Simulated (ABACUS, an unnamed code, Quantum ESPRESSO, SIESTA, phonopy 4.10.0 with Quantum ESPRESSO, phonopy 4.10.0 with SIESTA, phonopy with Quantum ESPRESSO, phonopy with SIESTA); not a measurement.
# Sr3SiS (Pm-3m): modes at Γ in several programs

Aim: the zone-centre modes of Sr3SiS (Pm-3m) from the forces on displaced atoms, in more than one program.

Method: DFT PBE, scalar-relativistic, plane waves, PseudoDojo norm-conserving pseudopotentials (first level), in Quantum ESPRESSO 7.5.

The structure was built from a prototype and need not be the compound's stable phase.

## 1. Starting point

Symmetry: Pm-3m, No. 221, cubic system. Conventional cell: a = 6.161 Å, b = 6.161 Å, c = 6.161 Å, α = 90.00°, β = 90.00°, γ = 90.00°. Nearest to Si lie 12 Sr at 4.36 Å. Nearest to S lie 6 Sr at 3.08 Å. Nearest to Sr lie 2 S at 3.08 Å. Farther neighbours and most contacts between anions are not listed.

## 2. A first look

A cheap run with smearing and empty bands tells whether the crystal has a gap, which sets the smearing width and the k meshes later on.

This step: DFT PBE, scalar-relativistic, plane waves, PAW; PAW set soft_1 (unnamed code).

File input.yaml:

```yaml
crystal:
  lattice:
    - [6.1608, 0.0, 0.0]
    - [0.0, 6.1608, 0.0]
    - [0.0, 0.0, 6.1608]
  atoms:
    - { symbol: Si, position: [0.0, 0.0, 0.0] }
    - { symbol: S, position: [0.5, 0.5, 0.5] }
    - { symbol: Sr, position: [0.5, 0.5, 0.0] }
    - { symbol: Sr, position: [0.5, 0.0, 0.5] }
    - { symbol: Sr, position: [0.0, 0.5, 0.5] }
kpoints:
  mp_grid: { grid: [4, 4, 4] }
hamiltonian:
  xc: pbe
  pseudopotentials: { kind: paw, paw: { folder: soft_1 } }
scf:
  occupations: { method: gaussian, width: 0.1 }
output:
  forces: true
  stress: true
  eigenvalues: true
```

Started as:

```console
dft run input.yaml --threads 2 --pin off --max-ram 5120MiB --backend cpu --events-out ev --progress --plain --runs-dir out
```

Then come: relaxing the cell, ABACUS PBE; relaxing the cell, Quantum ESPRESSO PBE; displaced cells, Quantum ESPRESSO PBE (own cell); force constants by phonopy, Quantum ESPRESSO PBE (own cell); the level's own cell, SIESTA PBE DZP; forces on displaced atoms, SIESTA PBE DZP (own cell); force constants by phonopy, SIESTA PBE DZP (own cell); the two compared: Quantum ESPRESSO PBE PseudoDojo 56 (own cell) and SIESTA PBE DZP (own cell); the ladder. Settings of the main run: X PBE, P PseudoDojo norm-conserving, cutoff 56 Ry, smearing width 0.00735 Ry, 6×6×6 k-mesh, own relaxed cell on, 1×1×1 supercell, displacement 0.01 Å, n displaced cells 3.

Before running: what should come out for the highest and lowest optical mode, Quantum ESPRESSO PBE PseudoDojo 56 (own cell)?

With Quantum ESPRESSO PBE the optical modes of Sr3SiS at the zone centre run from 80i to 293 cm⁻¹, so the structure is a saddle point at this level. Each in its own relaxed cell, SIESTA PBE DZP misses Quantum ESPRESSO PBE PseudoDojo 56 by 6.6 % of its highest frequency (root mean square). Imaginary modes count as negative numbers here; near zero a small change of the force constants moves a frequency far, so these shares overstate differences in soft modes and another measure could rank the levels otherwise.

| Quantity | Value |
| --- | --- |
| highest and lowest optical mode, Quantum ESPRESSO PBE PseudoDojo 56 (own cell) | 293 and -80 cm⁻¹ |
| highest and lowest optical mode, SIESTA PBE DZP (own cell) | 303 and -46 cm⁻¹ |
| highest optical zone-centre mode (no LO-TO term) (first level) | 292.9 cm⁻¹ |

No phonons were obtained from ABACUS PBE. Every level has imaginary modes at the zone centre, so this structure is a saddle point. These are harmonic frequencies at zero temperature: anharmonic shifts and linewidths and thermal expansion are left out. The functional closes or nearly closes the gap here, so the crystal was run with smearing as for a metal, whatever it is in nature. The structure is a hypothetical one, built on a prototype. The electrons are smeared by 0.1 eV in the forces, which acts like an electron temperature; in a metal or semimetal, modes can move by several per cent with it and with the k mesh.

Wall times in the study that this comes from, which may hold more runs than are used here (PBE, Sr3SiS, 5 atoms), all on 2 threads of Intel Xeon 6975P-C (Granite Rapids), shared host:

| program | run | k-mesh | cutoff | basis | supercell | wall time |
| --- | --- | --- | --- | --- | --- | --- |
| unnamed code | SCF | 4×4×4 | 420 eV | – | – | 1.1 s |
| ABACUS | relax cell and atoms (stopped at its time limit) | 6×6×6 | – | – | – | – |
| Quantum ESPRESSO | relax cell and atoms | 6×6×6 | – | – | – | – |
| Quantum ESPRESSO | forces on displaced supercells | 6×6×6 | – | – | 1×1×1 | – |
| SIESTA | relax cell and atoms | 6×6×6 | – | DZP | – | – |
| SIESTA | forces on displaced supercells | 6×6×6 | – | DZP | 1×1×1 | – |

[Host names and launcher messages were left out of these logs when they were recorded.]

[Logs are printed without paths, hosts, clocks, repeated set-up lines and the standing remarks that a program may print on its own settings, such as how far it seeks lower states.]

[Hosts, paths, dates, database ids (printed as entryN), source tags and the programs' standing remarks are cut or masked in the printed files.]
